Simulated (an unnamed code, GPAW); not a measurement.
# A 8-layer slab of Pt(111): simulated STM images, part 2 of 4

What would a tunnelling microscope show on a 8-layer slab of Pt(111)?

GPAW 26.7.0 and the unnamed code; unnamed-code plane waves; slab in vacuum with a dipole correction, relaxation (the session's first sound run).

So far, upper work function (eV): step 2 (relaxation) 5.70.

## (3) The slab's potential

The work function is the vacuum plateau of the electrostatic potential less the Fermi level; a dipole layer lets the two faces have plateaus of their own.

This step: GPAW, PAW setups; slab in vacuum (GPAW 26.7.0).

The input, run.py:

```python
import json
import numpy as np
from ase import Atoms
from ase.dft.stm import STM
from gpaw import GPAW, PW

slab = Atoms(
    ['Pt', 'Pt', 'Pt', 'Pt', 'Pt', 'Pt', 'Pt', 'Pt'],
    positions=[
        [2.77186, 1.60033, 8.00000],
        [0.00000, 0.00000, 10.26321],
        [1.38593, 0.80017, 12.52643],
        [2.77186, 1.60033, 14.78964],
        [0.00000, -0.00000, 17.12039],
        [1.38593, 0.80017, 19.44473],
        [2.77186, 1.60033, 21.76654],
        [0.00000, -0.00000, 24.11507]],
    cell=[[2.77186, 0.0, 0.0], [1.38593, 2.4005, 0.0], [0.0, 0.0, 31.84249]],
    pbc=[True, True, False])

slab.calc = GPAW(mode=PW(400), xc='PBE', kpts={'size': (13, 13, 1), 'gamma': True},
                 occupations={'name': 'fermi-dirac', 'width': 0.1}, nbands='160%',
                 convergence={'density': 1e-05}, maxiter=200,
                 poissonsolver={'dipolelayer': 'xy'},
                 symmetry={'tolerance': 1e-3}, txt='slab.txt')
result = {}
energy = slab.get_potential_energy()
fermi = slab.calc.get_fermi_level()
v = slab.calc.get_electrostatic_potential().mean((0, 1)) - fermi
n = slab.calc.get_pseudo_density().mean((0, 1))
L = slab.cell[2, 2]
z = np.arange(len(v)) * L / len(v)
low, high = slab.positions[:, 2].min(), slab.positions[:, 2].max()
below, above = np.interp([low - 5.8, high + 5.8], z, v)
slopes = [np.interp(x, z, np.gradient(v, z)) for x in (low - 5.8, high + 5.8)]
eps = np.array([[slab.calc.get_eigenvalues(k, s) for k in range(len(slab.calc.get_ibz_k_points()))]
                for s in range(slab.calc.get_number_of_spins())]) - fermi
top, bottom = eps[eps < 0].max(), eps[eps > 0].min()
dipole = slab.get_dipole_moment()[2]
print(f'energy {energy:.4f} eV, Fermi level {fermi:.4f} eV, dipole {dipole:.5f} e A')
print(f'potential 5.8 A off the faces, from the Fermi level: lower {below:.4f} eV, upper {above:.4f} eV')
print(f'slope of the potential there: lower {slopes[0]:.5f}, upper {slopes[1]:.5f} eV/A')
print(f'nearest levels on the mesh: {top:.4f} and {bottom:.4f} eV')
print('magnetic moment', round(slab.get_magnetic_moment(), 3))
result.update(energy=energy, fermi=fermi, dipole=dipole, below=below, above=above, slopes=slopes, edges=[top, bottom],
              z=z.tolist(), v=v.tolist(), n=n.tolist(), positions=slab.positions.tolist(),
              forces=slab.get_forces(apply_constraint=False).tolist(), moments=slab.get_magnetic_moments().tolist())

# Images need the states of the whole zone, up to time reversal
slab.calc = slab.calc.fixed_density(symmetry={'point_group': False}, txt='states.txt',
                                    convergence={'bands': 'CBM+1.8'})
stm = STM(slab)
result['stm'] = []
for bias in [-2.0, -1.0, 1.5]:
    height = high + 3.0
    current = stm.get_averaged_current(bias, height)
    x, y, h = stm.scan(bias, current)
    i, f = divmod(height / L * stm.ldos.shape[2], 1)
    I = abs((1 - f) * stm.ldos[:, :, int(i)] + f * stm.ldos[:, :, int(i) + 1])
    print(f'bias {bias} V: mean current at 3.0 A {current:.4e}, corrugation {np.ptp(h):.4f} A')
    result['stm'].append(dict(bias=bias, current=current, h=(h - high).tolist(), I=I.tolist()))
json.dump(result, open('result.json', 'w'))
```

Started as:

```
OMP_NUM_THREADS=1 OPENBLAS_NUM_THREADS=1 python run.py
```

The program printed:

```text
energy -49.9755 eV, Fermi level 4.4309 eV, dipole -0.00165 e A
potential 5.8 A off the faces, from the Fermi level: lower 5.6197 eV, upper 5.6715 eV
slope of the potential there: lower 0.00004, upper 0.00014 eV/A
nearest levels on the mesh: -0.0037 and 0.0015 eV
magnetic moment 0.0
bias -2.0 V: mean current at 3.0 A 2.4825e-04, corrugation 0.1163 A
bias -1.0 V: mean current at 3.0 A 1.3799e-04, corrugation 0.1624 A
bias 1.5 V: mean current at 3.0 A 2.8576e-04, corrugation 0.1032 A
```

This step gave:

```yaml
dipole_along_the_normal: -0.001646 e·Å
levels_nearest_the_fermi_level_on_the_mesh: -0.003676, 0.001508 eV from the Fermi level
upper_work_function: 5.671 eV
lower_work_function: 5.620 eV
corrugation_minus_2: 0.1163 Å
corrugation_minus_1: 0.1624 Å
corrugation_1p5: 0.1032 Å
```

The electrostatic potential energy of an electron (without an applied field's), less the Fermi level, planar mean oscillates, so the rows of the table below give means over windows of 2.27 Å about each position, cut where the curve ends. Its maxima inside the range that stand out by 2 % of the span (Å: eV): 9.1: -0.295, 11.4: -0.523, 13.6: -0.502, 15.9: 0.0891, 18.3: 0.0827, 20.6: 0.0708, 23.0: 0.539. Its minima: 8.0: -26.9, 10.3: -27.1, 12.6: -27.1, 14.8: -27.0, 17.1: -27.1, 19.5: -26.9, 21.8: -27.1, 24.2: -26.8.

Table of electrostatic potential energy of an electron (without an applied field's), less the Fermi level, planar mean by z; means over each step:

```csv
z (Å),"electrostatic potential energy of an electron (without an applied field's), less the Fermi level, planar mean (eV)"
1.14,5.62
3.41,5.62
5.68,5.21
7.95,-11.4
10.22,-12.1
12.49,-12.1
14.76,-12.0
17.03,-11.9
19.30,-11.9
21.57,-11.8
23.84,-11.4
26.11,4.59
28.38,5.67
30.65,5.67
```

The pseudo valence density, planar mean oscillates, so the rows of the table below give means over windows of 2.38 Å about each position, cut where the curve ends. Its maxima inside the range that stand out by 2 % of the span (Å: e/Å³): 8.0: 2.39, 10.2: 2.34, 12.6: 2.41, 14.7: 2.38, 17.1: 2.42, 19.5: 2.39, 21.7: 2.29, 24.0: 2.34. Its minima: 9.1: 0.323, 11.5: 0.329, 13.6: 0.321, 16.0: 0.297, 18.2: 0.302, 20.6: 0.294, 23.0: 0.284.

The pseudo valence density, planar mean by z; means over each step:

```csv
z (Å),"pseudo valence density, planar mean (e/Å³)"
3.57,5.4e-5
5.95,0.0494
8.33,1.03
10.71,1.04
13.09,1.05
15.47,1.03
17.85,1.04
20.23,1.04
22.61,1.03
24.99,0.770
27.37,0.00149
29.75,0
```

Tip height over the top atom over a1 and a2. Sample bias -2 V, constant current at the mean current 3.0 Å over the top atom.

Values in Å, 14 rows by 14 columns:
```
3.07 3.07 3.06 3.04 3.02 3.00 2.98 2.97 2.97 2.98 3.00 3.02 3.04 3.06
3.06 3.06 3.06 3.04 3.02 3.00 2.98 2.97 2.96 2.97 2.98 3.00 3.02 3.04
3.04 3.04 3.04 3.04 3.02 3.00 2.98 2.96 2.96 2.96 2.96 2.98 3.00 3.02
3.01 3.02 3.03 3.02 3.01 3.00 2.98 2.96 2.96 2.96 2.96 2.96 2.98 3.00
2.99 3.00 3.00 3.00 3.00 2.99 2.98 2.97 2.96 2.96 2.96 2.96 2.97 2.98
2.98 2.98 2.98 2.98 2.98 2.98 2.98 2.97 2.96 2.96 2.96 2.96 2.96 2.97
2.97 2.97 2.97 2.97 2.97 2.97 2.97 2.97 2.97 2.97 2.96 2.96 2.97 2.97
2.98 2.97 2.96 2.96 2.96 2.96 2.96 2.97 2.98 2.98 2.98 2.98 2.98 2.98
2.99 2.98 2.97 2.96 2.96 2.96 2.96 2.97 2.98 2.99 3.00 3.00 3.00 3.00
3.01 3.00 2.98 2.97 2.96 2.96 2.96 2.97 2.98 3.00 3.01 3.02 3.02 3.02
3.04 3.02 3.00 2.98 2.97 2.96 2.96 2.97 2.98 3.00 3.02 3.04 3.04 3.04
3.06 3.04 3.03 3.00 2.98 2.97 2.96 2.97 2.98 3.00 3.03 3.04 3.06 3.06
3.07 3.06 3.04 3.02 3.00 2.98 2.97 2.97 2.98 3.00 3.02 3.04 3.06 3.07
3.07 3.07 3.06 3.04 3.01 2.99 2.98 2.97 2.98 2.99 3.01 3.04 3.06 3.07
```
Columns: a1 from 0 to 0.929; rows upwards: a2 from 0 to 0.929.

Local density of states summed over the bias window over a1 and a2. Sample bias -2 V, constant height 3.0 Å over the top atom.

Ten even steps from '_' (2.26 × 1e-4 arbitrary) to '@' (3.02 × 1e-4 arbitrary):
```
@@@@%%**==::..____..::==**%%
##%%##**==--..______..--==**
++****++==--..________..--==
--======--::..__________..::
::::----::::..____________..
..............______________
..____________..____________
..______________............
::..____________..::::----::
--::..__________..::--======
++==--..________..--==++****
##**==--..______..--==**##%%
@@%%**==::..____..::==**%%@@
@@@@##++--::......::--++##@@
```
Columns: a1 from 0 to 0.929; rows upwards: a2 from 0 to 0.929.

Tip height over the top atom over a1 and a2. Sample bias -1 V, constant current at the mean current 3.0 Å over the top atom.

Ten even steps from '0' (2.94 Å) to '9' (3.10 Å):
```
99975311113579
89876421012467
77775420000245
55655320000023
23443211000011
11222111000001
10000001110011
10000000112221
21000000123443
53200000235565
75420000245777
87642000246789
99753100135799
99875211125789
```
Columns: a1 from 0 to 0.929; rows upwards: a2 from 0 to 0.929.

Local density of states summed over the bias window over a1 and a2. Sample bias -1 V, constant height 3.0 Å over the top atom.

Ten even steps from '0' (1.19 × 1e-4 arbitrary) to '9' (1.82 × 1e-4 arbitrary):
```
99864210012468
88865310001356
66664310000134
34543210000012
22332210000001
11111110000000
00000000000000
10000000111111
21000000122332
32100000123454
64310000134666
86531000135688
98642100124689
99863210123689
```
Columns: a1 from 0 to 0.929; rows upwards: a2 from 0 to 0.929.

Tip height over the top atom over a1 and a2. Sample bias 1.5 V, constant current at the mean current 3.0 Å over the top atom.

Values in Å, 14 rows by 14 columns:
```
3.06 3.06 3.05 3.04 3.02 3.00 2.98 2.97 2.97 2.98 3.00 3.02 3.04 3.05
3.05 3.05 3.05 3.04 3.02 3.00 2.99 2.98 2.97 2.98 2.99 3.00 3.02 3.04
3.03 3.04 3.04 3.03 3.02 3.00 2.99 2.98 2.97 2.97 2.98 2.99 3.00 3.02
3.01 3.02 3.02 3.02 3.01 3.00 2.99 2.98 2.97 2.97 2.97 2.98 2.99 3.00
2.99 3.00 3.00 3.00 3.00 2.99 2.98 2.98 2.97 2.97 2.97 2.97 2.98 2.98
2.98 2.98 2.98 2.98 2.98 2.98 2.98 2.97 2.97 2.97 2.97 2.97 2.97 2.97
2.97 2.97 2.97 2.97 2.97 2.97 2.97 2.97 2.97 2.98 2.98 2.98 2.98 2.97
2.98 2.97 2.97 2.96 2.96 2.96 2.97 2.97 2.98 2.98 2.99 2.99 2.99 2.98
2.99 2.98 2.97 2.96 2.96 2.96 2.96 2.97 2.98 2.99 3.00 3.00 3.00 3.00
3.01 3.00 2.98 2.97 2.96 2.96 2.96 2.97 2.98 3.00 3.01 3.02 3.02 3.02
3.03 3.02 3.00 2.98 2.97 2.96 2.96 2.97 2.98 3.00 3.02 3.03 3.04 3.04
3.05 3.04 3.02 3.00 2.98 2.97 2.97 2.97 2.98 3.00 3.02 3.04 3.05 3.05
3.06 3.05 3.04 3.02 3.00 2.98 2.97 2.97 2.98 3.00 3.02 3.04 3.05 3.06
3.06 3.06 3.05 3.03 3.01 2.99 2.98 2.97 2.98 2.99 3.01 3.03 3.05 3.06
```
Columns: a1 from 0 to 0.929; rows upwards: a2 from 0 to 0.929.

Local density of states summed over the bias window over a1 and a2. Sample bias 1.5 V, constant height 3.0 Å over the top atom.

Values in units of 1e-4 arbitrary, 14 rows by 14 columns:
```
3.2 3.2 3.2 3.1 3.0 2.9 2.8 2.7 2.7 2.8 2.9 3.0 3.1 3.2
3.2 3.2 3.2 3.1 3.0 2.9 2.8 2.7 2.7 2.7 2.8 2.9 3.0 3.1
3.0 3.1 3.1 3.0 3.0 2.9 2.8 2.7 2.7 2.7 2.7 2.8 2.9 3.0
2.9 3.0 3.0 3.0 2.9 2.9 2.8 2.7 2.7 2.7 2.7 2.7 2.8 2.9
2.8 2.9 2.9 2.9 2.9 2.8 2.8 2.7 2.7 2.7 2.7 2.7 2.7 2.8
2.7 2.8 2.8 2.8 2.8 2.8 2.7 2.7 2.7 2.7 2.7 2.7 2.7 2.7
2.7 2.7 2.7 2.7 2.7 2.7 2.7 2.7 2.7 2.7 2.7 2.7 2.7 2.7
2.7 2.7 2.7 2.7 2.7 2.7 2.7 2.7 2.7 2.8 2.8 2.8 2.8 2.8
2.8 2.8 2.7 2.7 2.6 2.6 2.7 2.7 2.8 2.8 2.9 2.9 2.9 2.9
2.9 2.9 2.8 2.7 2.7 2.6 2.7 2.7 2.8 2.9 2.9 3.0 3.0 3.0
3.0 3.0 2.9 2.8 2.7 2.7 2.7 2.7 2.8 2.9 3.0 3.0 3.1 3.1
3.2 3.1 3.0 2.9 2.8 2.7 2.7 2.7 2.8 2.9 3.0 3.1 3.2 3.2
3.2 3.2 3.1 3.0 2.9 2.8 2.7 2.7 2.8 2.9 3.0 3.1 3.2 3.2
3.3 3.2 3.2 3.0 2.9 2.8 2.7 2.7 2.7 2.8 2.9 3.0 3.2 3.2
```
Columns: a1 from 0 to 0.929; rows upwards: a2 from 0 to 0.929.

Force by atom:

```csv
atom,x (eV/Å),y (eV/Å),z (eV/Å),size
Pt1,0.000,0.000,-0.538,0.538
Pt2,0.000,0.000,0.187,0.187
Pt3,0.000,0.000,-0.021,0.021
Pt4,0.000,0.000,0.385,0.385
Pt5,0.000,0.000,-0.001,0.001
Pt6,0.000,0.000,0.000,0.000
Pt7,0.000,0.000,0.008,0.008
Pt8,0.000,0.000,-0.018,0.018
```

The potential is flat to 1.4e-4 eV/Å where it is read, so the vacuum is wide enough. The geometry is the other program's minimum; here the largest force on a free atom is 0.018 eV/Å.

(Continued in part 3 of 4.)

[Logs are printed without paths, hosts, clocks, repeated set-up lines and the standing remarks that a program may print on its own settings, such as how far it seeks lower states.]

[Hosts, paths, dates, database ids (printed as entryN), source tags and the programs' standing remarks are cut or masked in the printed files.]
